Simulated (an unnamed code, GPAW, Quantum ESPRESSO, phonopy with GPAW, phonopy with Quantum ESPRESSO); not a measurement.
# KSrH3 (Pm-3m): modes at Γ in several programs

Is this structure of KSrH3 (Pm-3m) stable at the zone centre, and do the programs agree?

Main program and level: unnamed code; DFT LDA, scalar-relativistic, plane waves, PAW (first level).

The structure was built from a prototype and need not be the compound's stable phase.

### Step 1. The starting structure

Symmetry: Pm-3m, No. 221, cubic system. The conventional cell has a = 4.959 Å, b = 4.959 Å, c = 4.959 Å, α = 90.00°, β = 90.00°, γ = 90.00°. K has 12 H at 3.51 Å nearest. Nearest to Sr lie 6 H at 2.48 Å. Nearest to H lie 2 Sr at 2.48 Å. Farther neighbours are not listed.

### Step 2. A probe with smearing

A cheap run with smearing and empty bands tells whether the crystal has a gap, which sets the smearing width and the k meshes later on.

Contents of input.yaml:

```yaml
crystal:
  lattice:
    - [4.9588, 0.0, 0.0]
    - [0.0, 4.9588, 0.0]
    - [0.0, 0.0, 4.9588]
  atoms:
    - { symbol: K, position: [0.0, 0.0, 0.0] }
    - { symbol: Sr, position: [0.5, 0.5, 0.5] }
    - { symbol: H, position: [0.5, 0.5, 0.0] }
    - { symbol: H, position: [0.5, 0.0, 0.5] }
    - { symbol: H, position: [0.0, 0.5, 0.5] }
kpoints:
  mp_grid: { grid: [4, 4, 4] }
hamiltonian:
  xc: lda
scf:
  occupations: { method: gaussian, width: 0.1 }
output:
  forces: true
  stress: true
  eigenvalues: true
```

Launch:

```bash
dft run input.yaml --threads 2 --pin off --max-ram 5120MiB --backend cpu --events-out ev --progress --plain --runs-dir out
```

Numbers of over 12 decimals in the logs are rounded to 6 here.

The log of the run:

```text
Engine: dft, aarch64-unknown-linux-gnu
Pseudopotentials: kind: paw
Pseudopotential: K, paw, valence charge 9, recommended cutoff 420 eV (normal), K.paw
Pseudopotential: Sr, paw, valence charge 10, recommended cutoff 420 eV (normal), Sr.paw
Pseudopotential: H, paw, valence charge 1, recommended cutoff 420 eV (normal), H.paw
Functional definition: SPW92
  exchange = slater_x
  correlation = pw_c
Crystal: 5 atoms, lattice volume = 121.935 Å³
Basis set: ecut = 420 eV, 2373 PW (Γ)
Bands: 16, of which v1, the nominal top of the filled ones, is band 11 counted from 1 (10 counted from 0)
Symmetry: 48 space group operations
Space group: Pm-3m (ITA 221), of the structure as read, at distance tolerance 5.0e-5 Å
k-points: 10 of 64
Non-local potential: K, projectors of the file, l = 0: 3, l = 1: 2, l = 2: 2
Non-local potential: Sr, projectors of the file, l = 0: 3, l = 1: 2, l = 2: 2
[...]
--- Forces (eV/Å), atoms counted from 1 ---
  atom   1  K     -0.00000000     0.00000000     0.00000000
  atom   2  Sr     0.00000000    -0.00000000    -0.00000000
  atom   3  H      0.00000000     0.00000000    -0.00000000
  atom   4  H      0.00000000    -0.00000000    -0.00000000
  atom   5  H      0.00000000    -0.00000000    -0.00000000
  max |Σ_I F_I| component: 2.86e-30 eV/Å
--- Stress (GPa, compression-positive) ---
       -3.192114      -0.000000       0.000000
        0.000000      -3.192114       0.000000
        0.000000       0.000000      -3.192114
  P = ⅓ Tr σ = -3.1921 GPa (-31.921 kbar)
--- Band table (eV; the first three rows and the last of 10) ---
  k-point 0: bands = [... 7 lower, -12.3348, -1.6943, 0.2649, 0.2649, 6.6701, 6.6701, 6.6701, 6.8888, ... 1 higher]
  k-point 1: bands = [... 7 lower, -12.3347, -1.3475, 0.3197, 0.3366, 5.5395, 6.1104, 6.1104, 6.6733, ... 1 higher]
  k-point 2: bands = [... 7 lower, -12.3345, -0.8698, 0.2232, 0.4133, 5.4630, 5.7932, 5.7932, 6.1496, ... 1 higher]
  k-point 9: bands = [... 7 lower, -12.3529, 0.7429, 0.7429, 0.7429, 4.1123, 4.1123, 4.1123, 5.7832, ... 1 higher]
[key lines of the parts left out:]
SCF converged after 6 iterations
Free energy (F): -4988.746919 eV
Fermi energy:    1.983797 eV
```

Wall time 0.82 s (2 threads of Arm Neoverse V1, shared host); peak memory 0.3 GiB.

Numbers from this step:

```yaml
pressure: -3.192 GPa
gap_on_the_k_mesh: 2.482 eV
volume_per_atom: 24.39 Å³
```

A gap of 2.5 eV opens on this mesh, so the crystal is taken as an insulator; the start stands at -3.2 GPa.

### Step 3. Relaxing the cell and atoms

Harmonic phonons need atoms free of forces, and the cell at zero pressure is wanted, so the reference level first brings cell and atoms to rest.

input.yaml, the sections that differ from step 2:

```yaml
kpoints:
  mp_grid: { grid: [6, 6, 6] }
scf:
  occupations: { method: gaussian, width: 0.02 }
output:
  forces: true
  stress: true
  eigenvalues: true
  write_density: true
  write_potential: true
  elf: true
  volumetric_format: npy
relax:
  adjacent_minimum: "off"
  f_tol: 0.005
  max_steps: 80
  cell: { stress_tol: 0.05 }
# crystal, hamiltonian: as in step 2
```

The log of the run:

```text
[...]
Crystal: 5 atoms, lattice volume = 121.935 Å³
Basis set: ecut = 420 eV, 2373 PW (Γ)
Bands: 16, of which v1, the nominal top of the filled ones, is band 11 counted from 1 (10 counted from 0)
Symmetry: 48 space group operations
[...]
k-points: 20 of 216
[...]
SCF iter   1: F=—  HF=-4988.779328 eV  |F-HF|=—  |Δ(HF+E_count)|=         —  Δρ=9.03e-3  dr2=9.21e-2  ethr=1.77e-3  ⟨swp⟩=8.3  Hψ=2255  notcnv=0
[...]
SCF iter   6: F=-4988.747005 eV  HF=-4988.747005 eV  |F-HF|=5.26e-9  |Δ(HF+E_count)|=   2.72e-7  Δρ=2.93e-6  dr2=1.05e-8  ethr=4.55e-10  ⟨swp⟩=14.4  Hψ=2502  notcnv=0
SCF 1 converged in 6 iterations: F = -4988.747005 eV  dr2 = 1.05e-8
[...]
relax step   1: F+E_penalty+E_count = -4988.74700453 eV  Δ(F+E_penalty+E_count) = +0.000e0 eV  max|allowed force component| = 3.373e-29 eV/Å  Δτ_max = 0.0000 Å  P = -3.193 GPa  Ω = 121.935 Å³  (6 SCF iters, dr2 threshold 1.00e-7 eV, accepted)
[...]
relax step   2: F+E_penalty+E_count = -4988.97425676 eV  Δ(F+E_penalty+E_count) = -2.273e-1 eV  max|allowed force component| = 6.809e-30 eV/Å  Δτ_max = 0.0000 Å  P = -1.227 GPa  Ω = 106.566 Å³  energy of the carried Pulay correction = +4.153e-3 eV  (5 SCF iters, dr2 threshold 5.00e-7 eV, accepted)
[...]
relax step   4: F+E_penalty+E_count = -4988.99975811 eV  Δ(F+E_penalty+E_count) = -1.871e-3 eV  max|allowed force component| = 5.979e-30 eV/Å  Δτ_max = 0.0000 Å  P = -0.035 GPa  Ω = 100.771 Å³  energy of the carried Pulay correction = +5.868e-3 eV  (4 SCF iters, dr2 threshold 4.99e-7 eV, accepted)
[...]
relax step   6: F+E_penalty+E_count = -4988.99625803 eV  Δ(F+E_penalty+E_count) = -1.483e-4 eV  max|allowed force component| = 9.286e-30 eV/Å  Δτ_max = 0.0000 Å  P = -0.003 GPa  Ω = 100.496 Å³  energy of the carried Pulay correction = +8.713e-5 eV  (4 SCF iters, dr2 threshold 1.16e-8 eV, accepted)
[...]
relax step   7: F+E_penalty+E_count = -4988.99618166 eV  Δ(F+E_penalty+E_count) = +7.637e-5 eV  max|allowed force component| = 7.139e-30 eV/Å  Δτ_max = 0.0000 Å  P = -0.004 GPa  Ω = 100.496 Å³  stress off target by 3.51e-3 GPa  SCF on the basis re-selected at this cell (its energy is not comparable with the rows above)  (4 SCF iters)
[...]
SCF converged after 4 iterations
Free energy (F): -4988.996182 eV
[...]
Internal energy: -4988.996182 eV  (E = F + TS)
E sigma→0 (E₀):  -4988.996182 eV
Fermi energy:    3.083440 eV
[...]
--- Stress (GPa, compression-positive) ---
       -0.003511       0.000000       0.000000
        0.000000      -0.003511       0.000000
        0.000000       0.000000      -0.003511
  P = ⅓ Tr σ = -0.0035 GPa (-0.035 kbar)
--- Band table (eV; the first three rows and the last of 20) ---
  k-point 0: bands = [... 7 lower, -10.9505, -0.9872, 1.0721, 1.0721, 8.1350, 8.1350, 8.1350, 8.7293, ... 1 higher]
  k-point 1: bands = [... 7 lower, -10.9509, -0.7836, 1.1193, 1.1680, 7.6314, 7.8139, 7.8139, 8.2519, ... 1 higher]
  k-point 2: bands = [... 7 lower, -10.9518, -0.3106, 1.2195, 1.3041, 7.0117, 7.3647, 7.3647, 7.5825, ... 1 higher]
  k-point 19: bands = [... 7 lower, -10.9913, 1.9254, 1.9254, 1.9254, 5.2626, 5.2626, 5.2626, 7.9065, ... 1 higher]
--- Relaxed structure (5 steps of the walk, 5 accepted, 2 SCFs on fresh bases) ---
  F+E_penalty+E_count = -4988.99618166 eV   max|allowed force component| = 7.139e-30 eV/Å   (the final SCF, on the basis selected at the relaxed cell)
  cell:  # Å, volume = 100.4965 Å³
    - [4.649258, 0, 0]
    - [0, 4.649258, 0]
    - [0, 0, 4.649258]
  atoms:
    - { symbol: K, position: [0, 0, 0] }
    - { symbol: Sr, position: [0.5, 0.5, 0.5] }
    - { symbol: H, position: [0.5, 0.5, 0] }
    - { symbol: H, position: [0.5, 0, 0.5] }
    - { symbol: H, position: [0, 0.5, 0.5] }
```

Run time: 9 s. Hardware: 2 threads; peak memory 0.36 GiB; 17 s of CPU time.

Relaxation path:

```csv
step,energy less that of the first step (eV),largest force component (eV/Å),pressure (GPa),volume (Å³)
1,0.0000,0.0000,-3.19,121.94
2,-0.2273,0.0000,-1.23,106.57
3,-0.2509,0.0000,0.45,98.81
4,-0.2528,0.0000,-0.03,100.77
5*,-0.2491,0.0000,-0.07,100.77
6,-0.2493,0.0000,0.00,100.50
7*,-0.2492,0.0000,0.00,100.50
```

Relaxation steps marked * repeat the geometry before them on a plane-wave basis chosen anew for their cell, so energy and pressure can jump there.

Forces are held to the 48 operations that the run works with; a distortion that breaks them can't arise in this run.

```csv
"conventional cell, symmetrised",before,after,change
a (Å),4.959,4.649,-6.2 %
b (Å),4.959,4.649,-6.2 %
c (Å),4.959,4.649,-6.2 %
volume (Å³/atom),24.39,20.10,-17.6 %
```

Final coordinates:

```xyz
5
Lattice="4.6493 0.0000 0.0000 0.0000 4.6493 0.0000 0.0000 0.0000 4.6493" Properties=species:S:1:pos:R:3 pbc="T T T"
K     0.0000    0.0000    0.0000
Sr    2.3246    2.3246    2.3246
H     2.3246    2.3246    0.0000
H     2.3246    0.0000    2.3246
H     0.0000    2.3246    2.3246
```

Worked out from the results:

- pressure: -0.003511 GPa
- gap on the k-mesh: 2.316 eV
- volume per atom: 20.10 Å³

### Step 4. Relaxing the cell and atoms

The search is taken up again from its last cell.

Edit input.yaml of step 3 so:

```diff
@@ -2,5 +2,5 @@
   lattice:
-    - [4.9588, 0.0, 0.0]
-    - [0.0, 4.9588, 0.0]
-    - [0.0, 0.0, 4.9588]
+    - [4.6492575744, 0.0, 0.0]
+    - [0.0, 4.6492575744, 0.0]
+    - [0.0, 0.0, 4.6492575744]
   atoms:
```

The log of the run:

```text
[...]
Crystal: 5 atoms, lattice volume = 100.496 Å³
Basis set: ecut = 420 eV, 1935 PW (Γ)
Bands: 16, of which v1, the nominal top of the filled ones, is band 11 counted from 1 (10 counted from 0)
Symmetry: 48 space group operations
[...]
k-points: 20 of 216
[...]
SCF iter   1: F=—  HF=-4989.028993 eV  |F-HF|=—  |Δ(HF+E_count)|=         —  Δρ=1.03e-2  dr2=9.12e-2  ethr=1.77e-3  ⟨swp⟩=7.7  Hψ=2196  notcnv=0
[...]
SCF iter   6: F=-4988.996182 eV  HF=-4988.996182 eV  |F-HF|=1.12e-9  |Δ(HF+E_count)|=   3.48e-8  Δρ=1.75e-6  dr2=2.16e-9  ethr=4.55e-10  ⟨swp⟩=14.2  Hψ=2516  notcnv=0
SCF 1 converged in 6 iterations: F = -4988.996182 eV  dr2 = 2.16e-9
[...]
relax step   1: F+E_penalty+E_count = -4988.99618166 eV  Δ(F+E_penalty+E_count) = +0.000e0 eV  max|allowed force component| = 1.638e-29 eV/Å  Δτ_max = 0.0000 Å  P = -0.004 GPa  Ω = 100.496 Å³  (6 SCF iters, dr2 threshold 1.00e-7 eV, accepted)
[...]
SCF 2 converged in 4 iterations: F = -4988.996182 eV  dr2 = 6.69e-12
relax step   2: F+E_penalty+E_count = -4988.99618166 eV  Δ(F+E_penalty+E_count) = -2.574e-10 eV  max|allowed force component| = 1.409e-29 eV/Å  Δτ_max = 0.0000 Å  P = -0.004 GPa  Ω = 100.496 Å³  stress off target by 3.51e-3 GPa  SCF on the basis re-selected at this cell (its energy is not comparable with the rows above)  (4 SCF iters)
basis re-selected at this cell: Δ(F+E_penalty+E_count) = -2.574e-10 eV, ΔP = -0.000 GPa vs the last step (what re-selecting the basis moved, of the pressure what is left beyond the Pulay correction that the steps carried, after the strain that the cell walked since its last selection, with what the two solves' SCF thresholds leave and, on support functions, any second-order correction that the steps lacked; it is no  [...]
SCF converged after 4 iterations
Free energy (F): -4988.996182 eV
[...]
Internal energy: -4988.996182 eV  (E = F + TS)
E sigma→0 (E₀):  -4988.996182 eV
Fermi energy:    3.083442 eV
[...]
--- Stress (GPa, compression-positive) ---
       -0.003507       0.000000       0.000000
        0.000000      -0.003507       0.000000
       -0.000000       0.000000      -0.003507
  P = ⅓ Tr σ = -0.0035 GPa (-0.035 kbar)
--- Band table (eV; the first three rows and the last of 20) ---
  k-point 0: bands = [... 7 lower, -10.9505, -0.9872, 1.0721, 1.0721, 8.1350, 8.1350, 8.1350, 8.7293, ... 1 higher]
  k-point 1: bands = [... 7 lower, -10.9509, -0.7836, 1.1193, 1.1680, 7.6314, 7.8139, 7.8139, 8.2519, ... 1 higher]
  k-point 2: bands = [... 7 lower, -10.9518, -0.3105, 1.2195, 1.3041, 7.0117, 7.3647, 7.3647, 7.5825, ... 1 higher]
  k-point 19: bands = [... 7 lower, -10.9914, 1.9254, 1.9254, 1.9254, 5.2626, 5.2626, 5.2626, 7.9065, ... 1 higher]
--- Relaxed structure (1 steps of the walk, 1 accepted, 1 SCFs on fresh bases) ---
[...]
cell:  # Å, volume = 100.4965 Å³
    - [4.6492575744, 0.0, 0.0]
    - [0.0, 4.6492575744, 0.0]
    - [0.0, 0.0, 4.6492575744]
  atoms:
    - { symbol: K, position: [0.0, 0.0, 0.0] }
    - { symbol: Sr, position: [0.500000, 0.500000, 0.500000] }
    - { symbol: H, position: [0.500000, 0.500000, 0.0] }
    - { symbol: H, position: [0.500000, 0.0, 0.500000] }
    - { symbol: H, position: [0.0, 0.500000, 0.500000] }
```

Elapsed: 2.4 s, on 2 threads; peak memory 0.33 GiB; 4.5 s of CPU time.

Little changed from the start: no atom moved by 0.005 Å and no cell edge by 0.1 %.

Worked out from the results:

| Quantity | Value |
| --- | --- |
| pressure | -0.003507 GPa |

### Step 5. Tight relaxation

Linear response wants forces and stress near zero, so the relaxation is tightened. Mesh or smearing change with it, which can move the cell a little.

input.yaml, the sections that differ from step 4:

```yaml
scf:
  occupations: { method: fixed }
output:
  forces: true
  stress: true
  eigenvalues: true
relax:
  adjacent_minimum: "off"
  f_tol: 0.001
  max_steps: 60
  cell: { stress_tol: 0.01 }
# crystal, kpoints, hamiltonian: as in step 4
```

The log of the run:

```text
[...]
Crystal: 5 atoms, lattice volume = 100.496 Å³
Basis set: ecut = 420 eV, 1935 PW (Γ)
Bands: 16, of which v1, the nominal top of the filled ones, is band 11 counted from 1 (10 counted from 0)
Symmetry: 48 space group operations
[...]
k-points: 20 of 216
[...]
SCF iter   1: F=—  HF=-4989.029188 eV  |F-HF|=—  |Δ(HF+E_count)|=         —  Δρ=1.02e-2  dr2=9.03e-2  ethr=1.77e-3  ⟨swp⟩=5.0  Hψ=1622  notcnv=0  defer=33
[...]
SCF iter   6: F=-4988.996182 eV  HF=-4988.996182 eV  |F-HF|=9.06e-10  |Δ(HF+E_count)|=   7.06e-8  Δρ=2.01e-6  dr2=3.06e-9  ethr=4.55e-10  ⟨swp⟩=12.2  Hψ=2208  notcnv=0
SCF 1 converged in 6 iterations: F = -4988.996182 eV  dr2 = 3.06e-9
[...]
relax step   1: F+E_penalty+E_count = -4988.99618166 eV  Δ(F+E_penalty+E_count) = +0.000e0 eV  max|allowed force component| = 9.085e-29 eV/Å  Δτ_max = 0.0000 Å  P = -0.003 GPa  Ω = 100.496 Å³  (6 SCF iters, dr2 threshold 1.00e-7 eV, accepted)
[...]
SCF 2 converged in 5 iterations: F = -4988.996182 eV  dr2 = 1.71e-12
relax step   2: F+E_penalty+E_count = -4988.99618166 eV  Δ(F+E_penalty+E_count) = -6.185e-10 eV  max|allowed force component| = 3.881e-29 eV/Å  Δτ_max = 0.0000 Å  P = -0.004 GPa  Ω = 100.496 Å³  stress off target by 3.51e-3 GPa  SCF on the basis re-selected at this cell (its energy is not comparable with the rows above)  (5 SCF iters)
[...]
SCF converged after 5 iterations
Free energy (F): -4988.996182 eV
[...]
Internal energy: -4988.996182 eV  (E = F + TS)
E sigma→0 (E₀):  -4988.996182 eV
Fermi energy:    1.925424 eV
[...]
--- Stress (GPa, compression-positive) ---
       -0.003506       0.000000       0.000000
        0.000000      -0.003506       0.000000
       -0.000000       0.000000      -0.003506
  P = ⅓ Tr σ = -0.0035 GPa (-0.035 kbar)
--- Band table (eV; the first three rows and the last of 20) ---
  k-point 0: bands = [... 7 lower, -10.9505, -0.9872, 1.0721, 1.0721, 8.1350, 8.1350, 8.1350, 8.7293, ... 1 higher]
  k-point 1: bands = [... 7 lower, -10.9509, -0.7836, 1.1193, 1.1680, 7.6314, 7.8139, 7.8139, 8.2519, ... 1 higher]
  k-point 2: bands = [... 7 lower, -10.9518, -0.3105, 1.2195, 1.3041, 7.0117, 7.3647, 7.3647, 7.5825, ... 1 higher]
  k-point 19: bands = [... 7 lower, -10.9914, 1.9254, 1.9254, 1.9254, 5.2626, 5.2626, 5.2626, 7.9065, ... 1 higher]
--- Relaxed structure (1 steps of the walk, 1 accepted, 1 SCFs on fresh bases) ---
[...]
cell:  # Å, volume = 100.4965 Å³
    - [4.6492575744, 0.0, 0.0]
    - [0.0, 4.6492575744, 0.0]
    - [0.0, 0.0, 4.6492575744]
  atoms:
    - { symbol: K, position: [0.0, 0.0, 0.0] }
    - { symbol: Sr, position: [0.500000, 0.500000, 0.500000] }
    - { symbol: H, position: [0.500000, 0.500000, 0.0] }
    - { symbol: H, position: [0.500000, 0.0, 0.500000] }
    - { symbol: H, position: [0.0, 0.500000, 0.500000] }
```

It took 2.2 s on 2 threads; peak memory 0.33 GiB; 4.3 s of CPU time.

Little changed from the start: no atom moved by 0.005 Å and no cell edge by 0.1 %.

Numbers from this step:

| Quantity | Value |
| --- | --- |
| pressure | -0.003506 GPa |

The pressure is down to 0.004 GPa, small enough for phonons.

[end of part 1 of 2]

[Host names and launcher messages were left out of these logs when they were recorded.]

[Logs are printed without paths, hosts, clocks, repeated set-up lines and the standing remarks that a program may print on its own settings, such as how far it seeks lower states.]

[Hosts, paths, dates, database ids (printed as entryN), source tags and the programs' standing remarks are cut or masked in the printed files.]

[This study's Quantum ESPRESSO runs used version 7.5.]
